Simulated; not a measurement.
# Sc/GaN/Zr: the effect of an inserted layer, part 3 of 6

The clean Sc/GaN/Zr junction against two with a changed interface. The lower electrode is Sc hcp(0001), the upper one Zr hcp(0001); the barrier is GaN zinc blende(111) (whole bilayers). In the first transport cell, after relaxation, the nearest pair of electrode and barrier is Sc–N at 2.04 Å, along the normal, at the lower face and Zr–Ga at 3.14 Å, at a slant, at the upper one. Added layers are forced onto the same net, whatever their own spacing. All share a net of side 3.32 Å, which strains the lower electrode by +0.0 %, the upper one by +2.8 % and the barrier by +3.2 %, against typed lattice constants near PBE's. The first steps treat the bulk electrodes alone.

PBE DFT, plane waves, PAW files (the session's first sound run).

So far. Step 4 (Relaxing the interfaces, 14 atoms): The largest force component on a free atom ends at 0.030 eV/Å. At one or more of this run's solves the program warned of density in the dipole ramp over its bound, where dipole, forces and levels can be off.

**5. Transmission over a wide range of energy, inserted clean, atomic planes in the barrier 6**

This step: PBE DFT, plane waves, PAW files; ballistic transmission by layer matching between semi-infinite leads.

System of this step: Sc/GaN/Zr. The cell holds 28 atoms: 11 Sc, 3 N, 3 Ga and 11 Zr. Its edges and angles: a = 3.320 Å, b = 3.320 Å, c = 75.622 Å, α = 90.0°, β = 90.0°, γ = 120.0°. Regions: left electrode, 11 atoms (11 Sc); barrier, 6 atoms (3 N and 3 Ga); right electrode, 11 atoms (11 Zr). Vacuum lies along c.

The relaxed core is set between ideal electrode layers (this cell holds 6 atomic planes between the electrodes; where that differs from the relaxed slab, whole periods were copied in or cut out without a new relaxation), which the solver continues as semi-infinite leads. A wide energy window on a coarse mesh (12×12) shows where the Fermi level lies against the barrier's bands; the projected density of states shows how far the metals' states reach in.

Input file input.yaml:

```yaml
crystal:
  lattice:
    - [3.32, 0.0, 0.0]
    - [-1.66, 2.8752043406, 0.0]
    - [0.0, 0.0, 75.6221840028]
  atoms:
    - { symbol: Sc, position: [0.33333333, 0.66666667, 0.0925654303] }
    - { symbol: Sc, position: [0.0, 0.0, 0.1268347918] }
    - { symbol: Sc, position: [0.33333333, 0.66666667, 0.1611041534] }
    - { symbol: Sc, position: [0.0, 0.0, 0.1953735149] }
    - { symbol: Sc, position: [0.33333333, 0.66666667, 0.2296428764] }
    - { symbol: Sc, position: [0.0, 0.0, 0.263912238] }
    - { symbol: Sc, position: [0.33333333, 0.66666667, 0.2981815995] }
    - { symbol: Sc, position: [0.0, 0.0, 0.3324509611] }
    - { symbol: Sc, position: [0.33333333, 0.66666667, 0.3667203226] }
    - { symbol: Sc, position: [0.0, 0.0, 0.4009896841] }
    - { symbol: Sc, position: [0.33333333, 0.66666667, 0.4353206988] }
    - { symbol: "N", position: [0.33333333, 0.66666667, 0.4622612938] }
    - { symbol: Ga, position: [0.66666667, 0.33333333, 0.4706993168] }
    - { symbol: "N", position: [0.66666667, 0.33333333, 0.4965234323] }
    - { symbol: Ga, position: [0.0, 0.0, 0.5050156213] }
    - { symbol: "N", position: [0.0, 0.0, 0.5308835503] }
    - { symbol: Ga, position: [0.33333333, 0.66666667, 0.5405231748] }
    - { symbol: Zr, position: [0.66666667, 0.33333333, 0.573333198] }
    - { symbol: Zr, position: [0.33333333, 0.66666667, 0.6057873116] }
    - { symbol: Zr, position: [0.66666667, 0.33333333, 0.6393036736] }
    - { symbol: Zr, position: [0.33333333, 0.66666667, 0.6728200356] }
    - { symbol: Zr, position: [0.66666667, 0.33333333, 0.7063363976] }
    - { symbol: Zr, position: [0.33333333, 0.66666667, 0.7398527597] }
    - { symbol: Zr, position: [0.66666667, 0.33333333, 0.7733691217] }
    - { symbol: Zr, position: [0.33333333, 0.66666667, 0.8068854837] }
    - { symbol: Zr, position: [0.66666667, 0.33333333, 0.8404018457] }
    - { symbol: Zr, position: [0.33333333, 0.66666667, 0.8739182077] }
    - { symbol: Zr, position: [0.66666667, 0.33333333, 0.9074345697] }
kpoints:
  mp_grid: { grid: [12, 12, 1] }
scf:
  occupations: { method: fermi_dirac, width: 0.1 }
  max_iter: 150
hamiltonian:
  xc: pbe
output:
  transmission:
    kmesh: [12, 12]
    e_range: [-3, 3]
    de: 0.1
    leads: [[4, 6], [22, 24]]
  dos: { projected: true, e_range: [-6, 5], de: 0.05 }
  write_potential: true
  write_density: true
  volumetric_format: npy
```

On the command line:

```console
$ dft run input.yaml --threads 4 --pin off --max-ram 12288MiB --backend cpu --events-out ev --progress --plain --runs-dir out
```

Numbers of over 12 decimals in the logs are rounded to 6 here.

The log of the run:

```text
[...]
Crystal: 28 atoms, lattice volume = 721.865 Å³
Basis set: ecut = 420 eV, 14317 PW (Γ)
Bands: 185, of which v1, the nominal top of the filled ones, is band 154 counted from 1 (153 counted from 0)
Symmetry: 6 space group operations
[...]
k-points: 19 of 144 (time reversal used)
[...]
SCF iter   1: F=—  HF=-82018.376550 eV  |F-HF|=—  |Δ(HF+E_count)|=         —  Δρ=9.70e-3  dr2=4.09e2  ethr=1.77e-3  ⟨swp⟩=9.1  Hψ=15790  notcnv=0
[...]
SCF iter  11: F=-82018.077734 eV  HF=-82018.077734 eV  |F-HF|=2.59e-8  |Δ(HF+E_count)|=   9.85e-9  Δρ=7.76e-7  dr2=3.19e-8  ethr=3.26e-11  ⟨swp⟩=17.2  Hψ=9381  notcnv=0
SCF 1 converged in 11 iterations: F = -82018.077734 eV  dr2 = 3.19e-8
[...]
transmission: 128 of 1273 steps passed
transmission: 255 of 1273 steps passed
[...]
transmission: 1273 of 1273 steps passed
WARN: The output density's exchange-correlation potential varies sharply where the density is thin. Do not read a vacuum level from v_tot or v_xc, or from such a field of the output density. On a cell that repeats whose density bears no net charge and no dipole along the vacuum's axis use v_es (v_loc + v_h of the components); under efield.dipole_correction with no amplitude use v_es + v_field, which holds any externa [...]
SCF converged after 11 iterations
Free energy (F): -82018.077734 eV
[...]
Internal energy: -82016.931134 eV  (E = F + TS)
E sigma→0 (E₀):  -82017.504434 eV
Entropy (-TS):   -1.146600 eV (-40.950 meV/atom)
Fermi energy:    8.871216 eV
[...]
--- Band table (eV; the first three rows and the last of 19) ---
  k-point 0: bands = [... 150 lower, 9.4774, 9.4996, 9.4996, 9.5076, 9.5132, 9.5132, 9.6123, 9.6123, ... 27 higher]
  k-point 1: bands = [... 150 lower, 9.3375, 9.3713, 9.4430, 9.4994, 9.5319, 9.5362, 9.5787, 9.5890, ... 27 higher]
  k-point 2: bands = [... 150 lower, 9.0281, 9.0664, 9.1297, 9.2911, 9.3253, 9.4069, 9.4948, 9.5048, ... 27 higher]
  k-point 18: bands = [... 150 lower, 8.4381, 8.4677, 8.4710, 8.4736, 8.5952, 8.6379, 8.8291, 8.8529, ... 27 higher]
--- Transmission ---
  basis      : 85 plane waves across, 67 finite elements along
  points     : 19, standing for a mesh of 12 x 12
  energies   : 61 from -3.000000 to 3.000000 eV about the Fermi level, 0.100000 eV apart; the leads are filled to 0.000000 eV, and channels, transmission and decay are at 0.000000 eV
  crystal 0  : Sc2, at the sites [4, 6], period 5.1830 Å, over 28.51 Å; its Hamiltonian steps by up to 4.7 meV
    offset         : up to 0.0000 Å between an atom of the period and one for which it stands
    channels       : 1.416667e0 a spin
    conductance    : none, the energies end too early or step too widely for 300 K: set another output.transmission.e_range or a lower de, or, where they end at an eighth of basis.ecutwfc, a higher one
    slowest decay  : 0.0876 /Å at (0.3333, 0.3333)
  crystal 1  : Zr2, at the sites [22, 24], period 5.0692 Å, over 25.35 Å; its Hamiltonian steps by up to 22.9 meV
[...]
channels       : 7.777778e-1 a spin
[...]
slowest decay  : 0.0810 /Å at (0.2500, 0.1667)
  junction   : crystal 0 to crystal 1, 20.56 to 52.85 Å
    transmission   : 1.035761e-3 a spin
[...]
```

It took 4.8 min on 4 threads of Arm Neoverse V2, shared host; peak memory 4.3 GiB.

The column dr2 measures how far the density is from self-consistency, as an energy; F and HF (Harris–Foulkes) agree once it is small.

This run has no spin polarisation although its electron count is odd.

This step gave:

```
free energy                                         : -82018.0777 eV
Fermi energy                                        : 8.871 eV
level to which the leads are filled                 : 0 eV from the Fermi level
transmission at the Fermi level (a spin, zone mean) : 0.001036
channels of the lower lead                          : 1.417
channels of the upper lead                          : 0.7778
potential step in the lower lead                    : 4.7 meV
potential step in the upper lead                    : 22.9 meV
```

One spin. Transmission, zone mean against energy, zero at the Fermi level:

```
energy (eV)  transmission, zone mean
      -3.00                    0.121
      -2.90                    0.219
      -2.80                    0.144
      -2.60                    0.166
      -2.50                    0.205
      -2.40                    0.181
      -2.20                    0.175
      -2.10                    0.226
      -2.00                    0.133
      -1.80                   0.0221
      -1.60                  0.00339
      -1.30                   0.0130
      -1.10                   0.0283
      -0.90                   0.0149
      -0.70                  0.00122
      -0.50                  0.00157
      -0.30                        0
      -0.10                   5.9e-4
       0.00                  0.00104
       0.10                  0.00122
       0.30                  0.00155
       0.50                  0.00244
       0.70                  0.00164
       0.90                  0.00192
       1.10                   0.0329
       1.30                   0.0188
       1.60                   0.0377
       1.80                    0.132
       2.00                  0.00893
       2.20                   0.0113
       2.40                   0.0147
       2.60                  0.00468
       2.80                   0.0279
       3.00                   0.0256
```

One spin. Table of open channels, zone mean by energy, zero at the Fermi level:

```
energy (eV)  lower lead  upper lead
      -3.00       0.424       0.424
      -2.70       0.424       0.792
      -2.40       0.590       0.917
      -2.10       0.632       0.667
      -1.90       0.632       0.660
      -1.60       0.854       0.785
      -1.30       0.812       0.910
      -1.00       0.833        1.31
      -0.70       0.569        1.69
      -0.40       0.743        0.75
      -0.10        1.33       0.625
       0.00        1.42       0.778
       0.10        1.33       0.819
       0.40       0.486        1.16
       0.70       0.660        1.40
       1.00       0.785        1.36
       1.30        1.32        1.49
       1.60       0.812           1
       1.90        1.20        1.02
       2.10        1.05        1.22
       2.40        1.01        1.09
       2.70        1.09        1.09
       3.00        1.17        1.26
```

Transmission over k1 and k2. At 0.0000 eV from the Fermi level.

Values in units of 1e-3, 12 rows by 12 columns:
```
0.0 0.0 0.0 0.0 0.0 0.0 0.0 0.0 4.9 3.4 3.4 4.9
5.5 0.0 0.0 0.0 0.0 0.0 0.0 0.0 5.5 3.4 0.0 3.4
2.2 0.0 0.0 0.0 0.0 0.0 0.0 0.0 0.0 2.2 3.4 3.4
5.5 0.0 0.0 0.0 0.0 0.0 0.0 0.0 0.0 0.0 5.5 4.9
0.0 0.0 0.0 0.0 0.0 0.0 0.0 0.0 0.0 0.0 0.0 0.0
0.0 0.0 0.0 0.0 0.0 0.0 0.0 0.0 0.0 0.0 0.0 0.0
0.0 0.0 0.0 0.0 0.0 0.0 0.0 0.0 0.0 0.0 0.0 0.0
5.5 4.9 5.5 0.0 0.0 0.0 0.0 0.0 0.0 0.0 0.0 0.0
2.2 3.4 3.4 2.2 0.0 0.0 0.0 0.0 0.0 0.0 0.0 0.0
5.5 3.4 0.0 3.4 5.5 0.0 0.0 0.0 0.0 0.0 0.0 0.0
0.0 4.9 3.4 3.4 4.9 0.0 0.0 0.0 0.0 0.0 0.0 0.0
0.0 0.0 5.5 2.2 5.5 0.0 0.0 0.0 5.5 2.2 5.5 0.0
```
Columns: k1 (b1) from -0.5 to 0.417; rows upwards: k2 (b2) from -0.5 to 0.417.

Open channels of the lower lead over k1 and k2. At 0.0000 eV from the Fermi level.

Ten even steps from '0' (0.00) to '9' (2.00):
```
999999999999
995555599909
995555559999
995500055999
995500005599
995500000559
999550000559
999955000559
999995555559
990999555559
999999999999
999999999999
```
Columns: k1 (b1) from -0.5 to 0.417; rows upwards: k2 (b2) from -0.5 to 0.417.

Open channels of the upper lead over k1 and k2. At 0.0000 eV from the Fermi level.

Ten even steps from '0' (0.00) to '9' (3.00):
```
000000006666
600000006666
600000000666
600039300066
000096690000
000036063000
000009669000
666000393000
666600000000
666660000000
066660000000
006660006660
```
Columns: k1 (b1) from -0.5 to 0.417; rows upwards: k2 (b2) from -0.5 to 0.417.

Projected DOS an atom over height of the atomic layer and energy from the Fermi level. Layers: Sc Sc Sc Sc Sc Sc Sc Sc Sc Sc Sc N Ga N Ga N Ga Zr Zr Zr Zr Zr Zr Zr Zr Zr Zr Zr; projections on atoms miss part of the total, and the computed bands can run out at the top of the range; a column is the mean of 2 neighbouring layers, the last of those left over.

Ten even steps from '0' (0.00 states/eV) to '9' (2.26 states/eV), each cell a mean:
```
95666200267778
98778300133336
77776201443335
45555200368886
44444200365567
44334101455545
33333101244443
22232211265566
21211222366655
11111222355544
11111432144443
11111322122221
01010323111111
00000333111111
00000332100000
00000111000000
00000121000000
00000331000000
00000000000000
00000000000000
00000011100000
00000000000000
```
Columns: height of the atomic layer (Å) from 8.3 to 67.3 (not evenly spaced); rows upwards: energy from the Fermi level (eV) from -6 to 0.35.

At the Fermi level the transmission is 0.0010, as a zone mean for one spin on this coarse mesh. At the Fermi level the layers of this cell's barrier hold from 0.022 to 0.089 states an eV and atom. In the worse lead the potential repeats within 23 meV, which the program lets pass.

**6. Conductance, inserted clean, atomic planes in the barrier 6**

The conductance needs T(E) within ten thermal energies of the Fermi level, on steps under 1.5 kT, and a finer mesh (30×30), since the current can rest on few wavevectors.

Edit input.yaml of step 5 so:

```diff
@@ -43,9 +43,5 @@
   transmission:
-    kmesh: [12, 12]
-    e_range: [-3, 3]
-    de: 0.1
+    kmesh: [30, 30]
+    e_range: [-0.26, 0.27]
+    de: 0.0375
     leads: [[4, 6], [22, 24]]
-  dos: { projected: true, e_range: [-6, 5], de: 0.05 }
-  write_potential: true
-  write_density: true
-  volumetric_format: npy
```

The log of the run:

```text
[...]
Crystal: 28 atoms, lattice volume = 721.865 Å³
Basis set: ecut = 420 eV, 14317 PW (Γ)
Bands: 185, of which v1, the nominal top of the filled ones, is band 154 counted from 1 (153 counted from 0)
Symmetry: 6 space group operations
[...]
k-points: 19 of 144 (time reversal used)
[...]
SCF iter   1: F=—  HF=-82018.376550 eV  |F-HF|=—  |Δ(HF+E_count)|=         —  Δρ=9.70e-3  dr2=4.09e2  ethr=1.77e-3  ⟨swp⟩=9.1  Hψ=15790  notcnv=0
[...]
SCF iter  11: F=-82018.077734 eV  HF=-82018.077734 eV  |F-HF|=2.59e-8  |Δ(HF+E_count)|=   9.85e-9  Δρ=7.76e-7  dr2=3.19e-8  ethr=3.26e-11  ⟨swp⟩=17.2  Hψ=9381  notcnv=0
SCF 1 converged in 11 iterations: F = -82018.077734 eV  dr2 = 3.19e-8
[...]
transmission: 583 of 5733 steps passed
transmission: 1150 of 5733 steps passed
[...]
transmission: 5733 of 5733 steps passed
SCF converged after 11 iterations
Free energy (F): -82018.077734 eV
[...]
Internal energy: -82016.931134 eV  (E = F + TS)
E sigma→0 (E₀):  -82017.504434 eV
Entropy (-TS):   -1.146600 eV (-40.950 meV/atom)
Fermi energy:    8.871216 eV
[...]
--- Band table (eV; the first three rows and the last of 19) ---
  k-point 0: bands = [... 150 lower, 9.4774, 9.4996, 9.4996, 9.5076, 9.5132, 9.5132, 9.6123, 9.6123, ... 27 higher]
  k-point 1: bands = [... 150 lower, 9.3375, 9.3713, 9.4430, 9.4994, 9.5319, 9.5362, 9.5787, 9.5890, ... 27 higher]
  k-point 2: bands = [... 150 lower, 9.0281, 9.0664, 9.1297, 9.2911, 9.3253, 9.4069, 9.4948, 9.5048, ... 27 higher]
  k-point 18: bands = [... 150 lower, 8.4381, 8.4677, 8.4710, 8.4736, 8.5952, 8.6379, 8.8291, 8.8529, ... 27 higher]
--- Transmission ---
  basis      : 85 plane waves across, 63 finite elements along
  points     : 91, standing for a mesh of 30 x 30
  filling    : by the input's occupations and mesh, since the crystals that have channels conduct as metals do. If one of these is a semiconductor, that mesh has misplaced its level
[...]
filled         : 3.4 meV under the level at which it is neutral
    channels       : 1.433333e0 a spin
    conductance    : 1.1511e15 S/m² at 300 K; may be off by some 0.0 % by where its bands' edges are placed, 1.3 % from the k-mesh, 0.1 % from the distance to neutral
    slowest decay  : 0.0293 /Å at (0.3333, 0.3000)
[...]
filled         : 44.4 meV under the level at which it is neutral
    channels       : 6.444444e-1 a spin
[...]
slowest decay  : 0.0136 /Å at (0.1333, 0.0667)
  junction   : crystal 0 to crystal 1, 20.56 to 52.85 Å
    transmission   : 7.504292e-4 a spin
    conductance    : 6.3128e11 S/m² at 300 K (5.7905e11 on every other point, 6.4586e11 on every other energy)
    error estimate : 2.3 % from the energy spacing and 1.8 % from band edges of the leads and from resonances (wavevectors taken as independent; lower de), 13.8 % from the k-mesh, 12.7 % from the steps of its leads' Hamiltonians or their offsets (lay more layers), 14.8 % from the distance to neutral
    resistance     : 1.5827e0 Ω µm² beyond half of each lead's own
```

Wall time 8.2 min (4 threads); peak memory 3.7 GiB.

Numbers from this step:

```yaml
transmission_at_the_fermi_level_a_spin_zone_mean: 7.50e-4
channels_of_the_lower_lead: 1.433
channels_of_the_upper_lead: 0.6444
ballistic_conductance_of_the_lower_lead: 1.15e15 S/m²
ballistic_conductance_of_the_upper_lead: 5.29e14 S/m²
junction_conductance: 6.31e11 S/m²
error_estimates_by_source_in_the_log_s_order: 2.3, 1.8, 13.8, 12.7, 14.8 %
resistance_area_product_beyond_the_leads: 1.583 Ω um²
```

One spin. Table of transmission, zone mean by energy, zero at the Fermi level:

```
energy (eV)  transmission, zone mean
     -0.260                   1.3e-4
     -0.223                   2.1e-4
     -0.185                   4.2e-4
     -0.147                   4.3e-4
     -0.110                   6.3e-4
     -0.072                   6.3e-4
     -0.035                   7.5e-4
      0.003                   7.5e-4
      0.040                   8.0e-4
      0.077                  0.00101
      0.115                  0.00119
      0.152                  0.00133
      0.190                  0.00184
      0.228                  0.00178
      0.265                  0.00169
```

One spin. The open channels, zone mean by energy, zero at the Fermi level:

```
energy (eV)  lower lead  upper lead
     -0.260        1.12       0.307
     -0.223        1.15        0.38
     -0.185        1.23       0.447
     -0.147        1.26       0.493
     -0.110        1.32       0.527
     -0.072        1.39       0.587
     -0.035        1.39       0.644
      0.003        1.43       0.644
      0.040        1.43       0.671
      0.077        1.44       0.751
      0.115        1.37       0.784
      0.152        1.09       0.878
      0.190        0.76        1.07
      0.228       0.653        1.09
      0.265       0.591        1.06
```

Transmission over k1 and k2. At 0.0025 eV from the Fermi level.

Values in units of 1e-3, 12 rows by 16 columns, each cell a mean:
```
0.0 0.0 0.0 0.2 0.6 0.3 0.0 0.0 0.0 0.0 1.6 4.1 4.0 3.9 3.2 0.5
1.2 0.0 0.0 0.0 0.0 0.0 0.0 0.0 0.0 0.0 1.7 4.0 2.2 0.7 2.4 3.8
1.9 0.1 0.0 0.0 0.0 0.0 0.0 0.0 0.0 0.0 0.0 1.9 3.7 2.5 2.4 4.3
2.6 0.1 0.0 0.0 0.0 0.0 0.0 0.0 0.0 0.0 0.0 0.1 1.2 3.6 4.2 4.3
0.0 0.0 0.0 0.0 0.0 0.0 0.0 0.0 0.0 0.0 0.0 0.0 0.0 0.0 0.0 0.0
0.0 0.0 0.0 0.0 0.0 0.0 0.0 0.0 0.0 0.0 0.0 0.0 0.0 0.0 0.0 0.0
0.0 0.0 0.0 0.0 0.0 0.0 0.0 0.0 0.0 0.0 0.0 0.0 0.0 0.0 0.0 0.0
2.1 2.0 2.0 0.4 0.0 0.0 0.0 0.0 0.0 0.0 0.0 0.0 0.0 0.0 0.0 0.0
3.3 3.8 3.3 3.5 1.3 0.1 0.0 0.0 0.0 0.0 0.0 0.0 0.0 0.0 0.0 0.9
4.0 3.8 0.8 2.3 3.6 2.2 0.0 0.0 0.0 0.0 0.0 0.0 0.0 0.0 0.0 0.2
0.9 3.6 2.5 2.3 3.2 4.0 0.0 0.0 0.0 0.0 0.0 0.0 0.0 0.0 0.0 0.0
0.0 0.4 3.1 3.9 3.4 3.9 0.0 0.0 0.0 0.0 0.7 1.9 1.6 1.6 0.0 0.0
```
Columns: k1 (b1) from -0.5 to 0.467; rows upwards: k2 (b2) from -0.5 to 0.467.

G = 6.3e11 S/m² (1/G = 1.58 Ω µm²). The largest error estimate is 15 %, from the leads' distance from neutrality. In the worse lead the potential repeats within 23 meV, which the program lets pass, though it still puts 13 % of error on the junction's conductance through them. By hand, Landauer's formula with T at one energy: G = (e²/h) ΣT / A = 3.874e-5 S × 0.00150 / 9.546 Å² = 6.1e11 S/m², with T summed over both spins. The printed value averages T over the Fermi window and is 1.0 times this.

[end of part 3 of 6]

[Logs are printed without paths, hosts, clocks, repeated set-up lines and the standing remarks that a program may print on its own settings, such as how far it seeks lower states.]

[Hosts, paths, dates, database ids (printed as entryN), source tags and the programs' standing remarks are cut or masked in the printed files.]
